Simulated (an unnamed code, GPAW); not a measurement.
# A Ga chain with a Ti atom bridging one bond: relaxation, then transmission at several levels

How well does a Ga chain with a Ti atom bridging one bond conduct once its atoms have relaxed, and how much do cheaper levels lose?

Program: GPAW 26.7.0 and the unnamed code. Level of theory: unnamed-code plane waves; relaxation of the junction with the lead ends held; PAW set soft_1, in the first sound run; inputs show where later runs differ. Results are calculated unless marked as measured.

**1. The structure**

The cell holds 13 atoms: 12 Ga and 1 Ti. Cell: a = 9.000 Å, b = 9.000 Å, c = 30.800 Å, α = 90.0°, β = 90.0°, γ = 90.0°. Regions: left lead, 6 atoms (6 Ga); channel, 1 atom (1 Ti); right lead, 6 atoms (6 Ga). Vacuum lies along a and b. The structure is stacked along c, and the current runs across the ab planes.

**2. Relaxation**

Transmission follows bond lengths closely, so the atoms between the held lead ends are relaxed first, from a slightly shaken start that lets symmetry break.

Contents of input.yaml:

```yaml
crystal:
  lattice:
    - [9.0, 0.0, 0.0]
    - [0.0, 9.0, 0.0]
    - [0.0, 0.0, 30.8]
  atoms:
    - { symbol: Ga, position: [0.5, 0.5, 0.0413961039] }
    - { symbol: Ga, position: [0.5, 0.5, 0.1241883117] }
    - { symbol: Ga, position: [0.5, 0.5, 0.2069805195] }
    - { symbol: Ga, position: [0.5, 0.5, 0.2897727273] }
    - { symbol: Ga, position: [0.5060891885, 0.4897388936, 0.3734981143] }
    - { symbol: Ga, position: [0.5002321241, 0.5043941667, 0.4557327558] }
    - { symbol: Ti, position: [0.7247493841, 0.5001058125, 0.4994971791] }
    - { symbol: Ga, position: [0.5019349497, 0.5014403562, 0.5442952863] }
    - { symbol: Ga, position: [0.4991756539, 0.5023981356, 0.628121087] }
    - { symbol: Ga, position: [0.5, 0.5, 0.7102272727] }
    - { symbol: Ga, position: [0.5, 0.5, 0.7930194805] }
    - { symbol: Ga, position: [0.5, 0.5, 0.8758116883] }
    - { symbol: Ga, position: [0.5, 0.5, 0.9586038961] }
kpoints:
  mp_grid: { grid: [1, 1, 3] }
hamiltonian:
  xc: pbe
  pseudopotentials: { kind: paw, paw: { folder: soft_1 } }
scf:
  occupations: { method: fermi_dirac, width: 0.1 }
relax:
  f_tol: 0.03
  max_steps: 80
  constraints: [{ sites: [0, 1, 2, 3, 9, 10, 11, 12] }]
```

Started as:

```sh
> dft run input.yaml --threads 4 --pin off --max-ram 8192MiB --backend cpu --events-out ev --progress --plain --runs-dir out
```

Numbers of over 12 decimals in the logs are rounded to 6 here.

What it wrote:

```text
Engine: dft, x86_64-unknown-linux-gnu
Pseudopotentials: kind: paw
Pseudopotential: Ga, paw, valence charge 13, recommended cutoff 420 eV (normal), soft_1/Ga.paw
Pseudopotential: Ti, paw, valence charge 12, recommended cutoff 420 eV (normal), soft_1/Ti.paw
Functional definition: PBE
  parameter kappa = 0.804
  parameter beta = 0.066725
  exchange = pbe_x(kappa = kappa, mu = beta*pi^2/3)
  correlation = pbe_c(beta = beta)
Crystal: 13 atoms, lattice volume = 2494.800 Å³
Basis set: ecut = 420 eV, 48675 PW (Γ), exchange–correlation on 128×128×432 points (8 copies of the dense FFT grid, shifted against one another)
Bands: 101, of which v1, the nominal top of the filled ones, is band 84 counted from 1 (83 counted from 0)
Symmetry: 1 space group operations
Space group: P1 (ITA 1), of the structure as read, at distance tolerance 1.4e-4 Å
k-points: 2 of 3 (time reversal used)
Non-local potential: Ga, projectors of the file, l = 0: 2, l = 1: 2, l = 2: 3, l = 3: 1
Non-local potential: Ti, projectors of the file, l = 0: 3, l = 1: 2, l = 2: 3, l = 3: 1
PAW form: soft (Blöchl's): semilocal exchange-correlation on the pseudo side does not see the compensation charge
PAW one-centre angular grid: Ga, 590 points (default); XC on 64 Gauss nodes
PAW one-centre angular grid: Ti, 590 points (default); XC on 64 Gauss nodes
Initial density: superposition of atomic densities (neutral atoms: chi_scale 0, normalization atom)
Initial wavefunctions: pseudopotential atomic-orbital guess
Functional: x = pbe(κ = 0.804, μ = 0.219515), c = pbe(β = 0.066725)
SCF iter   1: F=—  HF=-47882.337122 eV  |F-HF|=—  |Δ(HF+E_count)|=         —  Δρ=4.42e-2  dr2=2.16e2  ethr=3.10e-3  ⟨swp⟩=7.0  Hψ=690  notcnv=0
preconditioner: auto → LDOS  [metal: Δε(μ)=0.190 eV  Ē_g=13.210 eV  σ=0.100 eV  W_gap=0.41  n_scr=236 (ndim 8)  ℏωp=9.4 eV  f_vac=0.705  D(μ)=20.49/eV (n_scr^D=74)  β→1.0]
SCF iter   2: F=—  HF=-47880.713694 eV  |F-HF|=—  |Δ(HF+E_count)|=    1.62e0  Δρ=2.60e-2  dr2=8.98e1  ethr=3.10e-3  ⟨swp⟩=6.0  Hψ=624  notcnv=0
SCF iter   3: F=—  HF=-47880.504517 eV  |F-HF|=—  |Δ(HF+E_count)|=   2.09e-1  Δρ=2.27e-2  dr2=5.02e1  ethr=3.10e-3  ⟨swp⟩=4.5  Hψ=459  notcnv=0
SCF iter   4: F=—  HF=-47878.209635 eV  |F-HF|=—  |Δ(HF+E_count)|=    2.29e0  Δρ=1.40e-2  dr2=1.55e1  ethr=3.10e-3  ⟨swp⟩=3.5  Hψ=443  notcnv=0
SCF iter   5: F=—  HF=-47881.318156 eV  |F-HF|=—  |Δ(HF+E_count)|=    3.11e0  Δρ=5.26e-2  dr2=2.56e2  ethr=3.10e-3  ⟨swp⟩=3.0  Hψ=466  notcnv=0  recentre
SCF iter   6: F=—  HF=-47877.519806 eV  |F-HF|=—  |Δ(HF+E_count)|=    3.80e0  Δρ=4.88e-3  dr2=1.95e0  ethr=3.10e-3  ⟨swp⟩=2.5  Hψ=270  notcnv=0
SCF iter   7: F=—  HF=-47877.637990 eV  |F-HF|=—  |Δ(HF+E_count)|=   1.18e-1  Δρ=7.88e-3  dr2=5.85e0  ethr=1.16e-3  ⟨swp⟩=3.0  Hψ=288  notcnv=0  recentre
SCF iter   8: F=—  HF=-47877.500531 eV  |F-HF|=—  |Δ(HF+E_count)|=   1.37e-1  Δρ=1.01e-3  dr2=1.47e-2  ethr=1.16e-3  ⟨swp⟩=2.0  Hψ=245  notcnv=0
SCF iter   9: F=—  HF=-47877.504409 eV  |F-HF|=—  |Δ(HF+E_count)|=   3.88e-3  Δρ=1.42e-3  dr2=1.57e-1  ethr=8.77e-6  ⟨swp⟩=2.0  Hψ=374  notcnv=0
SCF iter  10: F=—  HF=-47877.534086 eV  |F-HF|=—  |Δ(HF+E_count)|=   2.97e-2  Δρ=4.15e-3  dr2=1.57e0  ethr=8.77e-6  ⟨swp⟩=3.0  Hψ=391  notcnv=0  recentre
SCF iter  11: F=—  HF=-47877.504316 eV  |F-HF|=—  |Δ(HF+E_count)|=   2.98e-2  Δρ=6.79e-4  dr2=4.44e-2  ethr=8.77e-6  ⟨swp⟩=3.0  Hψ=390  notcnv=0
SCF iter  12: F=—  HF=-47877.503725 eV  |F-HF|=—  |Δ(HF+E_count)|=   5.91e-4  Δρ=1.67e-4  dr2=1.57e-3  ethr=8.77e-6  ⟨swp⟩=1.0  Hψ=218  notcnv=0
SCF iter  13: F=—  HF=-47877.503740 eV  |F-HF|=—  |Δ(HF+E_count)|=   1.50e-5  Δρ=8.87e-5  dr2=5.13e-4  ethr=9.33e-7  ⟨swp⟩=2.0  Hψ=206  notcnv=0
SCF iter  14: F=—  HF=-47877.503732 eV  |F-HF|=—  |Δ(HF+E_count)|=   8.50e-6  Δρ=3.70e-5  dr2=7.51e-5  ethr=3.05e-7  ⟨swp⟩=1.0  Hψ=202  notcnv=0
SCF iter  15: F=-47877.503731 eV  HF=-47877.503732 eV  |F-HF|=1.52e-6  |Δ(HF+E_count)|=   8.87e-7  Δρ=8.77e-6  dr2=2.49e-6  ethr=1.34e-8  ⟨swp⟩=3.0  Hψ=605  notcnv=0
SCF 1 converged in 15 iterations: F = -47877.503731 eV  dr2 = 2.49e-6
  greatest PAW one-centre occupation: 0.999 electrons in one spin orbital (limit 2), on the Ti atom at site 6 (counted from 0), in its partial waves of l = 0
relax step   1: F+E_penalty+E_count = -47877.50373096 eV  Δ(F+E_penalty+E_count) = +0.000e0 eV  max|allowed force component| = 4.717e-1 eV/Å  Δτ_max = 0.0000 Å  (15 SCF iters, dr2 threshold 2.25e-5 eV, accepted)
Initial density: handed on by an earlier stage of this run
Initial wavefunctions: those handed on with the density
iter 1 solved again at ethr=1.72e-3 eV; its pass at ethr=3.10e-3 eV (dr2=2.90e0 eV) is discarded
SCF iter   1: F=—  HF=-47877.598682 eV  |F-HF|=—  |Δ(HF+E_count)|=         —  Δρ=5.94e-3  dr2=3.31e0  ethr=1.72e-3  ⟨swp⟩=1.0  Hψ=583  notcnv=0
preconditioner: auto → LDOS  [metal: Δε(μ)=0.043 eV  Ē_g=12.978 eV  σ=0.100 eV  W_gap=0.11  n_scr=236 (ndim 8)  ℏωp=9.4 eV  f_vac=0.727  D(μ)=26.78/eV (n_scr^D=92)  β→1.0]
SCF iter   2: F=—  HF=-47877.538252 eV  |F-HF|=—  |Δ(HF+E_count)|=   6.04e-2  Δρ=2.46e-3  dr2=1.56e-1  ethr=1.72e-3  ⟨swp⟩=2.0  Hψ=216  notcnv=0
SCF iter   3: F=—  HF=-47877.547147 eV  |F-HF|=—  |Δ(HF+E_count)|=   8.89e-3  Δρ=2.17e-3  dr2=2.88e-1  ethr=9.26e-5  ⟨swp⟩=2.0  Hψ=403  notcnv=0
SCF iter   4: F=—  HF=-47877.537129 eV  |F-HF|=—  |Δ(HF+E_count)|=   1.00e-2  Δρ=4.43e-4  dr2=1.15e-2  ethr=9.26e-5  ⟨swp⟩=2.0  Hψ=371  notcnv=0
SCF iter   5: F=—  HF=-47877.537522 eV  |F-HF|=—  |Δ(HF+E_count)|=   3.94e-4  Δρ=1.55e-4  dr2=2.07e-3  ethr=6.86e-6  ⟨swp⟩=2.0  Hψ=206  notcnv=0
SCF iter   6: F=—  HF=-47877.537602 eV  |F-HF|=—  |Δ(HF+E_count)|=   7.96e-5  Δρ=1.01e-4  dr2=8.52e-4  ethr=1.23e-6  ⟨swp⟩=1.0  Hψ=202  notcnv=0
SCF iter   7: F=—  HF=-47877.537596 eV  |F-HF|=—  |Δ(HF+E_count)|=   6.09e-6  Δρ=2.26e-5  dr2=3.54e-5  ethr=5.07e-7  ⟨swp⟩=1.0  Hψ=202  notcnv=0
SCF iter   8: F=-47877.537589 eV  HF=-47877.537596 eV  |F-HF|=7.37e-6  |Δ(HF+E_count)|=   2.66e-7  Δρ=1.16e-5  dr2=7.88e-6  ethr=8.28e-9  ⟨swp⟩=4.0  Hψ=616  notcnv=0
SCF 2 converged in 8 iterations: F = -47877.537589 eV  dr2 = 7.88e-6
relax step   2: F+E_penalty+E_count = -47877.53758886 eV  Δ(F+E_penalty+E_count) = -3.386e-2 eV  max|allowed force component| = 1.356e-1 eV/Å  Δτ_max = 0.1305 Å  (8 SCF iters, dr2 threshold 1.39e-5 eV, accepted)
SCF iter   1: F=—  HF=-47877.709216 eV  |F-HF|=—  |Δ(HF+E_count)|=         —  Δρ=9.71e-3  dr2=9.48e0  ethr=3.10e-3  ⟨swp⟩=6.0  Hψ=484  notcnv=0
preconditioner: auto → LDOS  [metal: Δε(μ)=0.030 eV  Ē_g=12.957 eV  σ=0.100 eV  W_gap=0.08  n_scr=236 (ndim 8)  ℏωp=9.4 eV  f_vac=0.726  D(μ)=28.23/eV (n_scr^D=122)  β→1.0]
SCF iter   2: F=—  HF=-47877.579316 eV  |F-HF|=—  |Δ(HF+E_count)|=   1.30e-1  Δρ=3.82e-3  dr2=3.23e-1  ethr=3.10e-3  ⟨swp⟩=2.0  Hψ=249  notcnv=0
SCF iter   3: F=—  HF=-47877.569661 eV  |F-HF|=—  |Δ(HF+E_count)|=   9.65e-3  Δρ=2.78e-3  dr2=6.24e-1  ethr=1.92e-4  ⟨swp⟩=2.0  Hψ=404  notcnv=0
SCF iter   4: F=—  HF=-47877.561791 eV  |F-HF|=—  |Δ(HF+E_count)|=   7.87e-3  Δρ=4.56e-4  dr2=7.87e-3  ethr=1.92e-4  ⟨swp⟩=1.5  Hψ=203  notcnv=0
SCF iter   5: F=—  HF=-47877.563237 eV  |F-HF|=—  |Δ(HF+E_count)|=   1.45e-3  Δρ=2.33e-4  dr2=4.83e-3  ethr=4.68e-6  ⟨swp⟩=2.0  Hψ=227  notcnv=0
SCF iter   6: F=—  HF=-47877.563385 eV  |F-HF|=—  |Δ(HF+E_count)|=   1.47e-4  Δρ=1.86e-4  dr2=2.72e-3  ethr=2.87e-6  ⟨swp⟩=1.0  Hψ=202  notcnv=0
SCF iter   7: F=—  HF=-47877.563378 eV  |F-HF|=—  |Δ(HF+E_count)|=   7.06e-6  Δρ=4.62e-5  dr2=1.54e-4  ethr=1.62e-6  ⟨swp⟩=1.0  Hψ=202  notcnv=0
SCF iter   8: F=—  HF=-47877.563435 eV  |F-HF|=—  |Δ(HF+E_count)|=   5.76e-5  Δρ=1.21e-5  dr2=8.81e-6  ethr=9.18e-8  ⟨swp⟩=2.0  Hψ=217  notcnv=0
SCF iter   9: F=—  HF=-47877.563436 eV  |F-HF|=—  |Δ(HF+E_count)|=   8.72e-7  Δρ=7.06e-6  dr2=3.46e-6  ethr=5.24e-9  ⟨swp⟩=2.0  Hψ=269  notcnv=0
SCF iter  10: F=-47877.563436 eV  HF=-47877.563436 eV  |F-HF|=4.98e-7  |Δ(HF+E_count)|=   3.67e-9  Δρ=3.33e-6  dr2=6.54e-7  ethr=6.84e-10  ⟨swp⟩=3.0  Hψ=654  notcnv=0
SCF 3 converged in 10 iterations: F = -47877.563436 eV  dr2 = 6.54e-7
relax step   3: F+E_penalty+E_count = -47877.56343579 eV  Δ(F+E_penalty+E_count) = -2.585e-2 eV  max|allowed force component| = 9.595e-2 eV/Å  Δτ_max = 0.1930 Å  (10 SCF iters, dr2 threshold 1.15e-6 eV, accepted)
[... from here on, the SCF cycles and remarks between the steps are left out ...]
relax step   4: F+E_penalty+E_count = -47877.59141653 eV  Δ(F+E_penalty+E_count) = -2.798e-2 eV  max|allowed force component| = 1.007e-1 eV/Å  Δτ_max = 0.1945 Å  (11 SCF iters, accepted)
relax step   5: F+E_penalty+E_count = -47877.61857987 eV  Δ(F+E_penalty+E_count) = -2.716e-2 eV  max|allowed force component| = 6.913e-2 eV/Å  Δτ_max = 0.1942 Å  (8 SCF iters, dr2 threshold 5.08e-6 eV, accepted)
relax step   6: F+E_penalty+E_count = -47877.64399547 eV  Δ(F+E_penalty+E_count) = -2.542e-2 eV  max|allowed force component| = 6.532e-2 eV/Å  Δτ_max = 0.1972 Å  (8 SCF iters, dr2 threshold 2.25e-6 eV, accepted)
relax step   7: F+E_penalty+E_count = -47877.65873714 eV  Δ(F+E_penalty+E_count) = -1.474e-2 eV  max|allowed force component| = 4.849e-2 eV/Å  Δτ_max = 0.1965 Å  (8 SCF iters, dr2 threshold 2.01e-6 eV, accepted)
relax step   8: F+E_penalty+E_count = -47877.66755096 eV  Δ(F+E_penalty+E_count) = -8.814e-3 eV  max|allowed force component| = 4.474e-2 eV/Å  Δτ_max = 0.1910 Å  (8 SCF iters, dr2 threshold 1.30e-6 eV, accepted)
relax step   9: F+E_penalty+E_count = -47877.67577501 eV  Δ(F+E_penalty+E_count) = -8.224e-3 eV  max|allowed force component| = 3.908e-2 eV/Å  Δτ_max = 0.1997 Å  (9 SCF iters, dr2 threshold 1.10e-6 eV, accepted)
relax step  10: F+E_penalty+E_count = -47877.68302582 eV  Δ(F+E_penalty+E_count) = -7.251e-3 eV  max|allowed force component| = 2.276e-2 eV/Å  Δτ_max = 0.1944 Å  (9 SCF iters, dr2 threshold 1.17e-6 eV, accepted)
relax step  11: F+E_penalty+E_count = -47877.68302590 eV  Δ(F+E_penalty+E_count) = -8.596e-8 eV  max|allowed force component| = 2.275e-2 eV/Å  Δτ_max = 0.0000 Å  (3 SCF iters, accepted)
relax step  12: F+E_penalty+E_count = -47877.68861136 eV  Δ(F+E_penalty+E_count) = -5.585e-3 eV  max|allowed force component| = 1.867e-2 eV/Å  Δτ_max = 0.1945 Å  (10 SCF iters, accepted)
relax step  13: F+E_penalty+E_count = -47877.69326772 eV  Δ(F+E_penalty+E_count) = -4.656e-3 eV  max|allowed force component| = 1.520e-2 eV/Å  Δτ_max = 0.1946 Å  (10 SCF iters, accepted)
iter 1 solved again at ethr=7.75e-4 eV; its pass at ethr=3.10e-3 eV (dr2=1.30e0 eV) is discarded
SCF iter   1: F=—  HF=-47877.725204 eV  |F-HF|=—  |Δ(HF+E_count)|=         —  Δρ=3.67e-3  dr2=1.22e0  ethr=7.75e-4  ⟨swp⟩=1.0  Hψ=593  notcnv=0
preconditioner: auto → LDOS  [metal: Δε(μ)=0.044 eV  Ē_g=13.013 eV  σ=0.100 eV  W_gap=0.11  n_scr=236 (ndim 8)  ℏωp=9.4 eV  f_vac=0.725  D(μ)=23.19/eV (n_scr^D=92)  β→1.0]
SCF iter   2: F=—  HF=-47877.688570 eV  |F-HF|=—  |Δ(HF+E_count)|=   3.66e-2  Δρ=1.38e-3  dr2=6.09e-2  ethr=7.27e-4  ⟨swp⟩=2.0  Hψ=234  notcnv=0
SCF iter   3: F=—  HF=-47877.698264 eV  |F-HF|=—  |Δ(HF+E_count)|=   9.69e-3  Δρ=9.52e-4  dr2=4.76e-2  ethr=3.63e-5  ⟨swp⟩=2.0  Hψ=404  notcnv=0
SCF iter   4: F=—  HF=-47877.696664 eV  |F-HF|=—  |Δ(HF+E_count)|=   1.60e-3  Δρ=2.28e-4  dr2=3.04e-3  ethr=2.83e-5  ⟨swp⟩=1.0  Hψ=202  notcnv=0
SCF iter   5: F=—  HF=-47877.696609 eV  |F-HF|=—  |Δ(HF+E_count)|=   5.53e-5  Δρ=9.37e-5  dr2=4.71e-4  ethr=1.81e-6  ⟨swp⟩=2.0  Hψ=213  notcnv=0
SCF iter   6: F=—  HF=-47877.696687 eV  |F-HF|=—  |Δ(HF+E_count)|=   7.83e-5  Δρ=6.28e-5  dr2=2.88e-4  ethr=2.81e-7  ⟨swp⟩=2.0  Hψ=218  notcnv=0
SCF iter   7: F=—  HF=-47877.696684 eV  |F-HF|=—  |Δ(HF+E_count)|=   2.91e-6  Δρ=1.42e-5  dr2=1.10e-5  ethr=1.71e-7  ⟨swp⟩=1.0  Hψ=202  notcnv=0
SCF iter   8: F=—  HF=-47877.696726 eV  |F-HF|=—  |Δ(HF+E_count)|=   4.15e-5  Δρ=5.66e-6  dr2=7.27e-7  ethr=6.53e-9  ⟨swp⟩=2.0  Hψ=377  notcnv=0
SCF iter   9: F=—  HF=-47877.696726 eV  |F-HF|=—  |Δ(HF+E_count)|=   1.32e-7  Δρ=1.55e-6  dr2=1.19e-7  ethr=5.95e-11  ⟨swp⟩=5.0  Hψ=744  notcnv=0
SCF iter  10: F=-47877.696726 eV  HF=-47877.696726 eV  |F-HF|=1.87e-8  |Δ(HF+E_count)|=   6.98e-8  Δρ=9.17e-7  dr2=4.95e-8  ethr=5.95e-11  ⟨swp⟩=4.0  Hψ=707  notcnv=0
SCF 14 converged in 10 iterations: F = -47877.696726 eV  dr2 = 4.95e-8
relax step  14: F+E_penalty+E_count = -47877.69672566 eV  Δ(F+E_penalty+E_count) = -3.458e-3 eV  max|allowed force component| = 1.915e-2 eV/Å  Δτ_max = 0.1944 Å  (10 SCF iters, accepted)
SCF converged after 10 iterations
Free energy (F): -47877.696726 eV
Harris-Foulkes:  -47877.696726 eV  (|F-HF|=1.87e-8)
Internal energy: -47876.910456 eV  (E = F + TS)
E sigma→0 (E₀):  -47877.303591 eV
Entropy (-TS):   -0.786269 eV (-60.482 meV/atom)
Fermi energy:    -2.344763 eV
--- Per-component energies (eV) ---
  E_band       = -2647.525404
  E_kinetic    = 1590.992023
  E_local      = -44029.390397  (includes V_loc(G=0)·N_el)
  E_nonlocal   = -1127.422058
  E_hartree    = 23282.203649
  E_xc         = -860.719863
  E_vxc        = -790.365747  (∫ρ·V_xc dr)
  E_paw        = -24828.831909  (= ΣΔE_a)
  E_vpaw       = -4855.757177  (= ΣTr[D̂ρ^β])
  E_aug_tail   = -0.002460  (compensation charges beyond the density's cutoff)
  E_ewald      = -1903.739441
  E_smearing   = -0.786269  (= −TS)
  E_closure    = 0.000000  (closes the sum)
  Σ components = -47877.696726   (vs F -47877.696726, Δ=0.00e0)
--- Forces (eV/Å), atoms counted from 1 ---
  atom   1  Ga     0.01257017     0.04725234     0.01529123
  atom   2  Ga    -0.00627462    -0.01307215     0.03692894
  atom   3  Ga    -0.11276082    -0.08464706    -0.22295283
  atom   4  Ga     0.09175017     0.07573904     0.46593188
  atom   5  Ga     0.01313287     0.01315545    -0.00733511
  atom   6  Ga    -0.00093041    -0.00680644    -0.01317202
  atom   7  Ti    -0.00967840     0.01914713     0.00225456
  atom   8  Ga    -0.00111103    -0.00072096    -0.00494862
  atom   9  Ga     0.00576189    -0.01299029     0.00098447
  atom  10  Ga     0.13904139    -0.03725045    -0.39104952
  atom  11  Ga    -0.16165331     0.02820753     0.18540060
  atom  12  Ga    -0.00037814     0.00883527    -0.03193930
  atom  13  Ga     0.03050686    -0.03685319    -0.03539260
  max |Σ_I F_I| component: 2.34e-5 eV/Å
--- Relaxed structure (14 steps of the walk, 14 accepted, 0 SCFs on fresh bases) ---
  F+E_penalty+E_count = -47877.69672566 eV   max|allowed force component| = 1.915e-2 eV/Å
  atoms:
    - { symbol: Ga, position: [0.5, 0.5, 0.041396] }
    - { symbol: Ga, position: [0.5, 0.5, 0.124188] }
    - { symbol: Ga, position: [0.5, 0.5, 0.206981] }
    - { symbol: Ga, position: [0.5, 0.5, 0.2897727273] }
    - { symbol: Ga, position: [0.411113, 0.441396, 0.376012] }
    - { symbol: Ga, position: [0.489883, 0.486252, 0.458394] }
    - { symbol: Ti, position: [0.717452, 0.517531, 0.501580] }
    - { symbol: Ga, position: [0.494314, 0.490306, 0.547103] }
    - { symbol: Ga, position: [0.388941, 0.512727, 0.627315] }
    - { symbol: Ga, position: [0.5, 0.5, 0.710227] }
    - { symbol: Ga, position: [0.5, 0.5, 0.793019] }
    - { symbol: Ga, position: [0.5, 0.5, 0.875812] }
    - { symbol: Ga, position: [0.5, 0.5, 0.958604] }
```

Elapsed: 94 s, on 4 threads of Intel Xeon Platinum 8488C (Sapphire Rapids), shared host; peak memory 2.7 GiB.

The steps of the relaxation:

```tsv
step	energy less that of the first step (eV)	largest force component (eV/Å)
1	0.0000	0.4717
2	-0.0339	0.1356
3	-0.0597	0.0960
4	-0.0877	0.1007
5	-0.1148	0.0691
6	-0.1403	0.0653
7	-0.1550	0.0485
8	-0.1638	0.0447
9	-0.1720	0.0391
10	-0.1793	0.0228
11	-0.1793	0.0228
12	-0.1849	0.0187
13	-0.1895	0.0152
14	-0.1930	0.0191
```

The atoms that moved most (Å):

```tsv
atom	dx	dy	dz	length
Ga9	-0.992	0.093	-0.025	0.997
Ga5	-0.855	-0.435	0.077	0.962
Ga6	-0.093	-0.163	0.082	0.205
Ti7	-0.066	0.157	0.064	0.182
Ga8	-0.069	-0.100	0.086	0.149
```

Final coordinates:

```cif
data_structure
_symmetry_space_group_name_H-M 'P 1'
_symmetry_Int_Tables_number 1
_cell_length_a 9.0000
_cell_length_b 9.0000
_cell_length_c 30.8000
_cell_angle_alpha 90.000
_cell_angle_beta 90.000
_cell_angle_gamma 90.000
_cell_volume 2494.80
loop_
_atom_site_label
_atom_site_type_symbol
_atom_site_fract_x
_atom_site_fract_y
_atom_site_fract_z
_atom_site_occupancy
Ga1 Ga 0.50000 0.50000 0.04140 1
Ga2 Ga 0.50000 0.50000 0.12419 1
Ga3 Ga 0.50000 0.50000 0.20698 1
Ga4 Ga 0.50000 0.50000 0.28977 1
Ga5 Ga 0.41111 0.44140 0.37601 1
Ga6 Ga 0.48988 0.48625 0.45839 1
Ti7 Ti 0.71745 0.51753 0.50158 1
Ga8 Ga 0.49431 0.49031 0.54710 1
Ga9 Ga 0.38894 0.51273 0.62731 1
Ga10 Ga 0.50000 0.50000 0.71023 1
Ga11 Ga 0.50000 0.50000 0.79302 1
Ga12 Ga 0.50000 0.50000 0.87581 1
Ga13 Ga 0.50000 0.50000 0.95860 1
```

This step gave:

| Quantity | Value |
| --- | --- |
| free energy | -47877.6967 eV |
| smearing term TS | 0.7863 eV |
| symmetry operations | 1 |

The relaxation lowered the energy of the cell by 0.193 eV.

(Part 1 of 4 ends here.)

[Logs are printed without paths, hosts, clocks, repeated set-up lines and the standing remarks that a program may print on its own settings, such as how far it seeks lower states.]

[Hosts, paths, dates, database ids (printed as entryN), source tags and the programs' standing remarks are cut or masked in the printed files.]
